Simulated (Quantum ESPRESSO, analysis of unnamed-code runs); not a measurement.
# LiF (Fm-3m):H_F (0), one setting at a time (Quantum ESPRESSO)

How far must the settings be pushed before the highest mode of the displaced atoms of H_F (0) in LiF (Fm-3m) settles, and what does each step cost?

Plane-wave DFT in Quantum ESPRESSO 7.5 at the zone centre of each supercell, on GBRV ultrasoft potentials unless a row says otherwise, each set-up with its own host cell. After a relaxation a few atoms at the defect (those nearest to its light atom or its centre) are displaced by ±0.015 Å, the others held, and the harmonic modes are solved from the forces. Times come from shared hosts of several kinds and count the displaced-atom runs alone. These are calculated values, not measurements.

In the base set-up the atom that carries the highest mode (H) ends with Li at 1.96, Li at 1.96, Li at 1.96, Li at 1.96, Li at 1.96 and Li at 1.96 Å as nearest neighbours. The structures are local minima reached from one kind of start; other sites or distortions can lie lower, and none is compared here.

**1. Size of the cell**

Images of the defect overlap, and the zone centre samples the host's bands coarsely; both fade as cells grow, though unevenly, since the sampling depends on the cell's shape. All at LDA, 45 Ry.

```
host atoms (repeat)    highest modes (cm⁻¹)  highest lies on  atoms displaced  wall time × threads  note
         32 (6.8 Å)  1004 (3), 517, 467 (3)  H27, share 0.99                7          2.5 min × 4      
         54 (8.3 Å)        1009, 1008, 1005  H28, share 0.99                7          5.5 min × 4      
         64 (7.8 Å)  1013 (3), 522, 467 (3)  H31, share 0.99                7          5.9 min × 4
```

Over cells of 32 to 64 atoms the highest mode of the displaced atoms lies between 1004 and 1013 cm⁻¹, ends at 1013 and is within about 10 cm⁻¹ of the last value from 32 atoms on.

**2. Plane-wave cutoff**

Host cell and all else are run anew at each cutoff; differences of energies settle sooner than total energies. 64 host atoms, LDA.

| cutoff (Ry), host volume an atom (Å³) | highest modes (cm⁻¹) | highest lies on | atoms displaced | wall time × threads | note |
| --- | --- | --- | --- | --- | --- |
| 25 (6.28) | 1223 (3), 602, 579 (3) | H31, share 0.99 | 7 | 2.8 min × 4 | unlike the base (H has Li 1.83, Li 1.83, Li 1.83, Li 1.83, Li 1.83, Li 1.83 Å) |
| 31 (7.08) | 1077 (3), 548, 507 (3) | H31, share 0.99 | 7 | 4.4 min × 4 |  |
| 38 (7.45) | 1018 (3), 524, 470 (3) | H31, share 0.99 | 7 | 5.5 min × 4 |  |
| 45 (7.48) | 1013 (3), 522, 467 (3) | H31, share 0.99 | 7 | 5.9 min × 4 |  |
| 58 (7.48) | 1013 (3), 521, 467 (3) | H31, share 0.99 | 7 | 16 min × 4 |  |

Against the cutoff it is within about 10 cm⁻¹ of the last value from 38 Ry on. The lowest cutoff compared, 31 Ry, is off by 64 cm⁻¹. Its host cell is 5 % smaller than at the highest, so the spread mixes the basis error with a changed crystal.

**3. Functional**

Each functional has its own host cell and relaxed structures. 64 host atoms.

```
functional    highest modes (cm⁻¹)  highest lies on  atoms displaced  wall time × threads  note
       PBE   938 (3), 480, 423 (3)  H31, share 0.98                7          9.2 min × 4      
       LDA  1013 (3), 522, 467 (3)  H31, share 0.99                7          5.9 min × 4
```

The functionals span 75 cm⁻¹, from PBE (938) to LDA (1013).

**4. Potentials**

Other sets of potentials, each at the cutoff given and in its own relaxed host cell, with the same functional (LDA, in another of its fits) and 64 host atoms.

| potentials (cutoff in Ry; host volume an atom, Å³) | highest modes (cm⁻¹) | highest lies on | atoms displaced | wall time × threads | note |
| --- | --- | --- | --- | --- | --- |
| JTH 2.0 LDA (40; 7.36) | 1038 (3), 531, 485 (3) | H31, share 0.99 | 7 | 5.5 min × 4 |  |
| PseudoDojo 0.4.1 SR LDA standard (84; 7.44) | 1017 (3), 523, 467 (3) | H31, share 0.99 | 7 | 12 min × 4 |  |
| GBRV 1.5 (45; 7.48) | 1013 (3), 522, 467 (3) | H31, share 0.99 | 7 | 5.9 min × 4 |  |

In the highest mode of the displaced atoms the rows differ by up to 25 cm⁻¹. The cutoffs of the other sets were not varied, so one may be too low; that error, in the host cell too, is part of the difference.

**5. Outcome**

```yaml
highest_mode_of_the_displaced_atoms_largest_cell_compared_64_atoms_lda: 1013 cm⁻¹
spread_over_the_cutoffs_unmarked_rows: 64 cm⁻¹
spread_over_these_functionals_unmarked_rows: 75 cm⁻¹
spread_over_the_potentials_at_these_cutoffs_unmarked_rows: 25 cm⁻¹
```

In words: Among the unmarked rows shown, the highest mode of the displaced atoms spans, largest first: the local or semilocal functional (75 cm⁻¹), the cutoff (64 cm⁻¹), the potentials with their cutoffs (25 cm⁻¹) and the cell (size and shape) (9 cm⁻¹). Each range rests on a few rows, one of which can set it, so near ranges are not ranked by this. With the marked rows counted, the ranges are: plane-wave cutoff 211 cm⁻¹; the order can then change. Harmonic modes with the far atoms held; a number in brackets behind a mode counts modes that lie together (within 0.3 cm⁻¹, 1.3 in Quantum ESPRESSO). The modes aren't set against the host's spectrum here; a mode inside it is discrete only because the far atoms are held. Rows marked as unlike the base differ from it in neighbours, bond lengths or modes: another site, or the same one much changed. They are left out of the comparisons, so the ranges can understate what a setting does, and which structure lies lower wasn't compared.

Measured cost of this study's runs, whether or not they are used above (Quantum ESPRESSO's pw.x), on shared hosts:

| run | level | formula | atoms | k-mesh | cutoff | hardware | runs | wall time |
| --- | --- | --- | --- | --- | --- | --- | --- | --- |
| cell relaxation | LDA | LiF | 2 | 9×9×9 | 612.3 eV | 4 MPI ranks of Arm Neoverse V2 | 1 | 3.9 s |
| relaxation of atoms | LDA | Li27HF26 | 54 | – | 612.3 eV | 4 MPI ranks of Arm Neoverse V2 | 1 | 84 s |
| SCF | LDA | Li27HF26 | 54 | – | 612.3 eV | 4 MPI ranks of Arm Neoverse V2 | 42 | 7.4 to 8.7 s each |
| cell relaxation | LDA | LiF | 2 | 9×9×9 | 340.1 eV to 1142.9 eV | 4 MPI ranks of Arm Neoverse V1 | 7 | 2.2 to 7.5 s each |
| relaxation of atoms | LDA | Li32HF31 | 64 | – | 340.1 eV to 1142.9 eV | 4 MPI ranks of Arm Neoverse V1 | 6 | 36 s to 3.4 min each |
| SCF | LDA | Li32HF31 | 64 | – | 340.1 eV to 1142.9 eV | 4 MPI ranks of Arm Neoverse V1 | 252 | 3.8 to 18 s each |
| relaxation of atoms | LDA | Li16HF15 | 32 | – | 612.3 eV | 4 MPI ranks of Arm Neoverse V1 | 1 | 27 s |
| SCF | LDA | Li16HF15 | 32 | – | 612.3 eV | 4 MPI ranks of Arm Neoverse V1 | 42 | 3.2 to 3.9 s each |
| cell relaxation | LDA | LiF | 2 | 9×9×9 | 789.1 eV | 4 MPI ranks of Arm Neoverse N1 | 1 | 11 s |
| relaxation of atoms | LDA | Li32HF31 | 64 | – | 789.1 eV | 4 MPI ranks of Arm Neoverse N1 | 1 | 4.1 min |
| SCF | LDA | Li32HF31 | 64 | – | 789.1 eV | 4 MPI ranks of Arm Neoverse N1 | 42 | 21 to 24 s each |
| cell relaxation | PBE | LiF | 2 | 9×9×9 | 612.3 eV | 4 MPI ranks of Arm Neoverse V1 | 1 | 5.1 s |
| relaxation of atoms | PBE | Li32HF31 | 64 | – | 612.3 eV | 4 MPI ranks of Arm Neoverse V1 | 1 | 2.6 min |
| SCF | PBE | Li32HF31 | 64 | – | 612.3 eV | 4 MPI ranks of Arm Neoverse V1 | 42 | 12 to 14 s each |

[Logs are printed without paths, hosts, clocks, repeated set-up lines and the standing remarks that a program may print on its own settings, such as how far it seeks lower states.]

[Hosts, paths, dates, database ids (printed as entryN), source tags and the programs' standing remarks are cut or masked in the printed files.]
